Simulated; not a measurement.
```yaml
crystal:
  lattice:
    - [-2.0955, 2.0955, 5.283]
    - [2.0955, -2.0955, 5.283]
    - [2.0955, 2.0955, -5.283]
  atoms:
    - { symbol: Sb, position: [0.6389, 0.6389, 0.0] }
    - { symbol: Sb, position: [0.3611, 0.3611, 0.0] }
    - { symbol: Co, position: [0.25, 0.75, 0.5], spin: 2.0 }
    - { symbol: Co, position: [0.75, 0.25, 0.5], spin: 2.0 }
    - { symbol: Ca, position: [0.0, 0.0, 0.0] }
magnetization:
  spin_polarized: true
kpoints:
  mp_grid: { grid: [9, 9, 9] }
scf:
  occupations: { method: fermi_dirac, width: 0.05 }
hamiltonian:
  xc: pbe
  pseudopotentials: { kind: paw, paw: { folder: soft_1 } }
relax:
  f_tol: 0.015
  max_steps: 70
  cell: {}
output:
  forces: true
  stress: true
# title: CaCo2Sb2: relaxing a made-up structure
# method: DFT, PBE, plane-wave PAW, files of the set soft_1, scalar-relativistic, ferromagnetic start, cell and ions relaxed at zero pressure; PAW set soft_1
# program: unnamed code
# settings: cutoff 420 eV, 9×9×9 k-mesh, Fermi-Dirac occupations, smearing width 0.05 eV, collinear spin, PAW set soft 1, starting moments 0 0 2 2 0 μB
# cost: 1 run, 57 s in all on 4 threads of Arm Neoverse V2, shared host (the runs of this entry)
# notes: The run is spin-polarised, with a total moment of 1.46 μB a cell (absolute 1.66). Spin-orbit coupling is left out, which can matter for elements this heavy.
# space group, relaxed: I4/mmm
# conventional cell: a = 4.310, b = 4.310, c = 10.967 Å; α = 90.0°, β = 90.0°, γ = 90.0°
# volume per atom: 20.37 Å³ (guess 18.56)
# total moment: 1.46 μB in the cell of 5 atoms
```

[Logs are printed without paths, hosts, clocks, repeated set-up lines and the standing remarks that a program may print on its own settings, such as how far it seeks lower states.]

[Hosts, paths, dates, database ids (printed as entryN), source tags and the programs' standing remarks are cut or masked in the printed files.]
